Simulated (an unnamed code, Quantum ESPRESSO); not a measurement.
# W2COS MXene, 1 layer in a field-effect set-up, part 2 of 9

Wanted: induced charge and band edges of W2COS MXene, 1 layer beside a charged plate.

Quantum ESPRESSO 7.5; plane-wave DFT, PBE, GBRV ultrasoft pseudopotentials; geometry by the unnamed code with PAW datasets.

So far: The structure; Relaxation with the unnamed code.

## (3) Self-consistent run: neutral sheet, no gate

The neutral sheet is the reference for densities and bands.

Level of this step: plane-wave DFT, PBE, GBRV ultrasoft pseudopotentials (Quantum ESPRESSO 7.5).

g0.in reads:

```
&control
  prefix = 'g0'
  outdir = './out'
  pseudo_dir = './pseudo'
  calculation = 'scf'
  tprnfor = .true.
  tefield = .true.
  dipfield = .true.
/
&system
  ibrav = 0
  nat = 5
  ntyp = 4
  ecutwfc = 40
  ecutrho = 200
  occupations = 'smearing'
  smearing = 'fd'
  degauss = 0.004
  edir = 3
  emaxpos = 0.20032
  eopreg = 0.01
  eamp = 0.0
  nbnd = 28
/
&electrons
  conv_thr = 1e-07
  mixing_beta = 0.4
  electron_maxstep = 120
  mixing_mode = 'local-TF'
/
ATOMIC_SPECIES
  S   32.0600  s_pbe_v1.4.uspp.F.UPF
  W   183.8400  w_pbe_v1.2.uspp.F.UPF
  C   12.0110  c_pbe_v1.2.uspp.F.UPF
  O   15.9990  o_pbe_v1.2.uspp.F.UPF
CELL_PARAMETERS angstrom
  3.18072057609168 -0.00000000000000 0.00000000000000
  -1.59036028804584 2.75458482123527 0.00000000000000
  0.00000000000000 0.00000000000000 27.31723824040000
ATOMIC_POSITIONS crystal
  S   0.333333333333 0.666666666667 0.410308634172
  W   0.666666666667 0.333333333333 0.470740074614
  C   0.000000000000 0.000000000000 0.511661961076
  W   0.333333333333 0.666666666667 0.550775522765
  O   0.666666666667 0.333333333333 0.591263659373
K_POINTS automatic
  12 12 1 0 0 0
```

Launch:

```console
> OMP_NUM_THREADS=1 mpirun -n 4 pw.x -nk 4 -in g0.in > g0.out
```

The program printed:

```text
Program PWSCF v.7.5 starts
[citation notice left out]

     Parallel version (MPI & OpenMP), running on       4 processor cores
     Number of MPI processes:                 4
     Threads/MPI process:                     1

     MPI processes distributed on     1 nodes
[...]
Current dimensions of program PWSCF are:
     Max number of different atomic species (ntypx) = 10
     Max number of k-points (npk) =  40000
     Max angular momentum in pseudopotentials (lmaxx) =  4
     Presently no symmetry can be used with electric field

     K-points division:     npool     =       4
     Subspace diagonalization in iterative solution of the eigenvalue problem:
     a serial algorithm will be used

     G-vector sticks info
     --------------------
     sticks:   dense  smooth     PW     G-vecs:    dense   smooth      PW
     Sum         499     397    139                77303    55083   10843

     Using Slab Decomposition

     bravais-lattice index     =            0
     lattice parameter (alat)  =       6.0107  a.u.
     unit-cell volume          =    1615.1582 (a.u.)^3
     number of atoms/cell      =            5
     number of atomic types    =            4
     number of electrons       =        44.00
     number of Kohn-Sham states=           28
     kinetic-energy cutoff     =      40.0000  Ry
     charge density cutoff     =     200.0000  Ry
     scf convergence threshold =      1.0E-07
     mixing beta               =       0.4000
     number of iterations used =            8  local-TF  mixing
     Exchange-correlation= SLA  PW   PBE  PBE
                           (   1   4   3   4   0   0   0)

     celldm(1)=   6.010691  celldm(2)=   0.000000  celldm(3)=   0.000000
     celldm(4)=   0.000000  celldm(5)=   0.000000  celldm(6)=   0.000000

     crystal axes: (cart. coord. in units of alat)
               a(1) = (   1.000000  -0.000000   0.000000 )
               a(2) = (  -0.500000   0.866025   0.000000 )
               a(3) = (   0.000000   0.000000   8.588380 )

     reciprocal axes: (cart. coord. in units 2 pi/alat)
               b(1) = (  1.000000  0.577350 -0.000000 )
               b(2) = (  0.000000  1.154701 -0.000000 )
               b(3) = ( -0.000000 -0.000000  0.116436 )

     PseudoPot. # 1 for S  read from file:
     ./pseudo/s_pbe_v1.4.uspp.F.UPF
     Pseudo is Ultrasoft + core correction, Zval =  6.0
     Generated by new atomic code, or converted to UPF format
     Using radial grid of  907 points,  6 beta functions with:
                l(1) =   0
                l(2) =   0
                l(3) =   1
                l(4) =   1
                l(5) =   2
                l(6) =   2
     Q(r) pseudized with  8 coefficients,  rinner =    1.300   1.300   1.300
                                                       1.300   1.300

     PseudoPot. # 2 for W  read from file:
     ./pseudo/w_pbe_v1.2.uspp.F.UPF
     Pseudo is Ultrasoft + core correction, Zval = 14.0
     Generated by new atomic code, or converted to UPF format
     Using radial grid of  923 points,  8 beta functions with:
                l(1) =   0
                l(2) =   0
                l(3) =   0
                l(4) =   1
                l(5) =   1
                l(6) =   2
                l(7) =   2
                l(8) =   3
     Q(r) pseudized with  6 coefficients,  rinner =    1.350   1.350   1.350
                                                       1.350   1.350   1.350
                                                       1.350

     PseudoPot. # 3 for C  read from file:
     ./pseudo/c_pbe_v1.2.uspp.F.UPF
     Pseudo is Ultrasoft + core correction, Zval =  4.0
     Generated by new atomic code, or converted to UPF format
     Using radial grid of  721 points,  4 beta functions with:
                l(1) =   0
                l(2) =   0
                l(3) =   1
                l(4) =   1
     Q(r) pseudized with  8 coefficients,  rinner =    1.100   1.100   1.100

     PseudoPot. # 4 for O  read from file:
     ./pseudo/o_pbe_v1.2.uspp.F.UPF
     Pseudo is Ultrasoft + core correction, Zval =  6.0
     Generated by new atomic code, or converted to UPF format
     Using radial grid of  737 points,  5 beta functions with:
                l(1) =   0
                l(2) =   0
                l(3) =   1
                l(4) =   1
                l(5) =   2
     Q(r) pseudized with  8 coefficients,  rinner =    0.900   0.900   0.900
                                                       0.900   0.900

     atomic species   valence    mass     pseudopotential
     S                 6.00    32.06000     S ( 1.00)
     W                14.00   183.84000     W ( 1.00)
     C                 4.00    12.01100     C ( 1.00)
     O                 6.00    15.99900     O ( 1.00)

     No symmetry found

   Cartesian axes

     site n.     atom                  positions (alat units)
         1        S      tau(   1) = (  -0.0000000   0.5773503   3.5238866  )
         2        W      tau(   2) = (   0.5000000   0.2886751   4.0428948  )
         3        C      tau(   3) = (   0.0000000   0.0000000   4.3943476  )
         4        W      tau(   4) = (  -0.0000000   0.5773503   4.7302697  )
         5        O      tau(   5) = (   0.5000000   0.2886751   5.0779972  )

     number of k points=    74  Fermi-Dirac smearing, width (Ry)=  0.0040
                       cart. coord. in units 2pi/alat
        k(    1) = (   0.0000000   0.0000000   0.0000000), wk =   0.0138889
        k(    2) = (   0.0000000   0.0962250   0.0000000), wk =   0.0277778
        k(    3) = (   0.0000000   0.1924501   0.0000000), wk =   0.0277778
        k(    4) = (   0.0000000   0.2886751   0.0000000), wk =   0.0277778
        k(    5) = (   0.0000000   0.3849002   0.0000000), wk =   0.0277778
        k(    6) = (   0.0000000   0.4811252   0.0000000), wk =   0.0277778
        k(    7) = (   0.0000000  -0.5773503   0.0000000), wk =   0.0138889
        k(    8) = (   0.0833333   0.0481125   0.0000000), wk =   0.0277778
        k(    9) = (   0.0833333   0.1443376   0.0000000), wk =   0.0277778
        k(   10) = (   0.0833333   0.2405626   0.0000000), wk =   0.0277778
[...]
k(   74) = (  -0.5000000  -0.8660254   0.0000000), wk =   0.0138889

     Dense  grid:    77303 G-vectors     FFT dimensions: (  27,  27, 240)

     Smooth grid:    55083 G-vectors     FFT dimensions: (  25,  25, 216)

[...]
negative rho (up, down):  1.356E-01 0.000E+00

[...]
Dipole               -0.1091 Ry au,         -0.2774 Debye
[...]
total energy              =    -386.21607978 Ry
     estimated scf accuracy    <       0.00014871 Ry

     iteration # 14     ecut=    40.00 Ry     beta= 0.40
[...]
negative rho (up, down):  1.363E-01 0.000E+00

[...]
Dipole               -0.0935 Ry au,         -0.2376 Debye
[...]
total energy              =    -386.21607060 Ry
     estimated scf accuracy    <       0.00007964 Ry

     iteration # 15     ecut=    40.00 Ry     beta= 0.40
[...]
negative rho (up, down):  1.364E-01 0.000E+00

[...]
Dipole               -0.0812 Ry au,         -0.2064 Debye
[...]
total energy              =    -386.21606911 Ry
     estimated scf accuracy    <       0.00003396 Ry

     iteration # 16     ecut=    40.00 Ry     beta= 0.40
[...]
negative rho (up, down):  1.364E-01 0.000E+00

[...]
Dipole               -0.0767 Ry au,         -0.1949 Debye
[...]
total energy              =    -386.21606681 Ry
     estimated scf accuracy    <       0.00001361 Ry

     iteration # 17     ecut=    40.00 Ry     beta= 0.40
[...]
negative rho (up, down):  1.363E-01 0.000E+00

[...]
Dipole               -0.0760 Ry au,         -0.1931 Debye
[...]
total energy              =    -386.21606670 Ry
     estimated scf accuracy    <       0.00000413 Ry

     iteration # 18     ecut=    40.00 Ry     beta= 0.40
[...]
negative rho (up, down):  1.362E-01 0.000E+00

[...]
Dipole               -0.0755 Ry au,         -0.1919 Debye
[...]
total energy              =    -386.21606585 Ry
     estimated scf accuracy    <       0.00000213 Ry

     iteration # 19     ecut=    40.00 Ry     beta= 0.40
[...]
negative rho (up, down):  1.362E-01 0.000E+00

[...]
Dipole               -0.0745 Ry au,         -0.1894 Debye
[...]
total energy              =    -386.21606577 Ry
     estimated scf accuracy    <       0.00000058 Ry

     iteration # 20     ecut=    40.00 Ry     beta= 0.40
[...]
negative rho (up, down):  1.362E-01 0.000E+00

[...]
Dipole               -0.0747 Ry au,         -0.1899 Debye
[...]
total energy              =    -386.21606572 Ry
     estimated scf accuracy    <       0.00000026 Ry

     iteration # 21     ecut=    40.00 Ry     beta= 0.40
[...]
negative rho (up, down):  1.362E-01 0.000E+00

[...]
Dipole               -0.0741 Ry au,         -0.1884 Debye
[...]
total energy              =    -386.21606573 Ry
     estimated scf accuracy    <       0.00000014 Ry

     iteration # 22     ecut=    40.00 Ry     beta= 0.40
[...]
negative rho (up, down):  1.362E-01 0.000E+00

[...]
Dipole               -0.0743 Ry au,         -0.1889 Debye
[...]
End of self-consistent calculation

          k = 0.0000 0.0000 0.0000 (  6799 PWs)   bands (ev):

   -75.6177 -75.1286 -40.0154 -39.6653 -39.6653 -39.2931 -39.2307 -39.2307
   -19.3080 -15.0908 -13.0534  -8.3603  -6.9952  -6.9952  -4.5394  -4.3115
    -4.3115  -2.7474  -2.4398  -2.4398  -1.1122  -1.1122  -0.8748   0.8080
     0.8080   1.2656   2.3145   2.3145

          k = 0.0000 0.0962 0.0000 (  6821 PWs)   bands (ev):

   -75.6165 -75.1275 -40.0088 -39.6959 -39.6722 -39.2929 -39.2489 -39.2353
   -19.2637 -14.9778 -13.0639  -8.2292  -7.0315  -6.9091  -4.7436  -4.3588
    -4.3340  -2.9083  -2.6046  -2.5318  -1.5890  -0.9266  -0.4529   0.8736
     0.9379   1.5571   2.1195   2.3317

          k = 0.0000 0.1925 0.0000 (  6873 PWs)   bands (ev):

   -75.6130 -75.1246 -39.9919 -39.7747 -39.6909 -39.3196 -39.2732 -39.2480
   -19.1514 -14.6531 -13.0824  -7.8735  -7.0706  -6.6882  -5.4212  -4.4527
    -4.1876  -3.7209  -2.7259  -2.4917  -2.1497  -0.7076  -0.0436   0.9145
     1.3882   1.8557   2.3346   2.4387

          k = 0.0000 0.2887 0.0000 (  6856 PWs)   bands (ev):

   -75.6083 -75.1206 -39.9745 -39.8727 -39.7158 -39.3843 -39.2775 -39.2647
   -19.0195 -14.1683 -13.0699  -7.5849  -6.9634  -6.4523  -5.8754  -4.8492
    -4.6034  -3.9476  -2.8088  -2.6328  -2.5072  -0.4878   0.2889   1.0386
     1.8745   1.9030   2.3900   3.4286

          k = 0.0000 0.3849 0.0000 (  6882 PWs)   bands (ev):

   -75.6035 -75.1166 -39.9968 -39.9322 -39.7406 -39.4437 -39.2841 -39.2816
   -18.9135 -13.6668 -12.9394  -7.9370  -6.5683  -6.3525  -5.8734  -5.3664
    -4.5971  -4.3798  -3.0953  -2.6366  -2.4900  -0.0925   0.5767   1.2382
     1.9049   1.9411   2.8339   4.2352

          k = 0.0000 0.4811 0.0000 (  6910 PWs)   bands (ev):

   -75.6000 -75.1137 -40.0575 -39.9347 -39.7588 -39.4797 -39.2939 -39.2917
   -18.8524 -13.4042 -12.5918  -8.5217  -6.3784  -6.3766  -5.7032  -5.3754
    -4.8284  -4.4779  -3.2037  -2.6558  -2.3685   0.3556   0.7386   1.4089
     1.7777   2.0219   3.2010   4.4830

[...]
the Fermi energy is     0.1627 ev

!    total energy              =    -386.21606572 Ry
     estimated scf accuracy    <       0.00000003 Ry
     smearing contrib. (-TS)   =      -0.00093354 Ry
     internal energy E=F+TS    =    -386.21513218 Ry

     The total energy is F=E-TS. E is the sum of the following terms:
     one-electron contribution =   -4262.50456042 Ry
     hartree contribution      =    2128.94172362 Ry
     xc contribution           =    -101.88071588 Ry
     ewald contribution        =    1849.22837751 Ry
     electric field correction =       0.00004299 Ry

     convergence has been achieved in  22 iterations

     negative rho (up, down):  1.362E-01 0.000E+00

     Forces acting on atoms (cartesian axes, Ry/au):

     atom    1 type  1   force =     0.00000001   -0.00000004   -0.00072371
     atom    2 type  2   force =    -0.00000003   -0.00000006   -0.00234279
     atom    3 type  3   force =     0.00000002    0.00000005   -0.00054326
     atom    4 type  2   force =    -0.00000003   -0.00000003    0.00056921
     atom    5 type  4   force =     0.00000003    0.00000008    0.00304055

     Total force =     0.003985     Total SCF correction =     0.001024
     SCF correction compared to forces is large: reduce conv_thr to get better values

[...]
=------------------------------------------------------------------------------=
   JOB DONE.
=------------------------------------------------------------------------------=
[key lines of the parts left out:]
Dipole field         -0.0006 Ry au,
```

Hardware: 4 MPI ranks of Arm Neoverse V1, shared host.

Numbers from this step:

- free energy: -5254.7373 eV
- energy at zero smearing: -5254.7309 eV
- Fermi energy: 0.1627 eV
- dipole along the normal: -0.03933 e·Å
- valence top, on the run's zero: 0.5534 eV
- conduction bottom, on the run's zero: -0.8748 eV

By band count these two levels touch or overlap: there is no gap, and they are no band edges.

The run needed 22 iterations to bring the estimated error under 1e-07 Ry.

## (4) Density by pp.x

plot_num = 0 writes the valence density.

g0.rho.in reads:

```
&inputpp
  prefix = 'g0'
  outdir = './out'
  filplot = 'g0.rho.dat'
  plot_num = 0
/
```

Launch:

```console
> OMP_NUM_THREADS=1 mpirun -n 4 pp.x -in g0.rho.in > g0.rho.out
```

The program printed:

```text
[banner, memory and clock lines left out]
Program POST-PROC v.7.5 starts

          URL

     ./out/g0.save/

     IMPORTANT: XC functional enforced from input :
     Exchange-correlation= PBE
                           (   1   4   3   4   0   0   0)
     Any further DFT definition will be discarded
     Please, verify this is what you really want

     negative rho (up, down):  1.362E-01 0.000E+00

     Adding external electric field

     Computed dipole along edir(3) :
        Dipole               -0.0743 Ry au,         -0.1889 Debye
        Dipole field         -0.0006 Ry au,

        Potential amp.        0.0591 Ry
        Total length         51.1059 bohr

     Calling punch_plot, plot_num =   0
     Writing data to file  g0.rho.dat
     Message from routine chdens:
     namelist plot not found or invalid, exiting
```

Read from the output:

```
electrons by integration : 44.00 e
```

Mean over planes. Valence density, planar mean against z:

| z (Å) | valence density, planar mean (e/Å³) |
| --- | --- |
| 8 | 1.2e-4 |
| 9 | 0.00254 |
| 10 | 0.0625 |
| 11 | 0.410 |
| 12 | 0.477 |
| 13 | 1.18 |
| 14 | 0.660 |
| 15 | 1.16 |
| 16 | 0.860 |
| 17 | 0.0896 |
| 18 | 0.00216 |
| 19 | 6.9e-5 |

Valence density in the ca plane at fractional y = 0.333, with atoms of W and O within 0.2 Å of it. It is the smooth field of the valence electrons, not physical close to the nuclei.

Values in e/Å³, 5 rows by 16 columns, each cell a mean:
```
0.0 0.0 0.0 0.0 0.0 0.0 0.1 0.3 1.8 2.2 0.4 0.6 1.5 0.1 0.0 0.0
0.0 0.0 0.0 0.0 0.0 0.0 0.0 0.2 2.8 2.5 0.3 1.2 5.2 0.3 0.0 0.0
0.0 0.0 0.0 0.0 0.0 0.0 0.1 0.3 1.8 2.2 0.4 0.6 1.5 0.1 0.0 0.0
0.0 0.0 0.0 0.0 0.0 0.0 0.2 0.5 0.3 0.4 0.6 0.5 0.2 0.0 0.0 0.0
0.0 0.0 0.0 0.0 0.0 0.0 0.2 0.5 0.3 0.4 0.6 0.5 0.2 0.0 0.0 0.0
```
Columns run along c (16.0 Å, from fractional 0.15 to 0.73 of the cell), rows up along a (3.2 Å). Atoms in or near the plane, at fractional coordinates: W at (0.47, 0.67), O at (0.59, 0.67).

## (5) Potential by pp.x

The neutral sheet's potential is written as the reference.

g0.pot.in reads:

```
&inputpp
  prefix = 'g0'
  outdir = './out'
  filplot = 'g0.pot.dat'
  plot_num = 11
/
```

Launch:

```console
> OMP_NUM_THREADS=1 mpirun -n 4 pp.x -in g0.pot.in > g0.pot.out
```

(Continued in part 3 of 9.)

[Logs are printed without paths, hosts, clocks, repeated set-up lines and the standing remarks that a program may print on its own settings, such as how far it seeks lower states.]

[Hosts, paths, dates, database ids (printed as entryN), source tags and the programs' standing remarks are cut or masked in the printed files.]

[Maps of the electrostatic potential energy from the unnamed code leave out the sawtooth potential of an applied field or a dipole correction, so their vacuum need not be flat; planar profiles and work functions include it.]
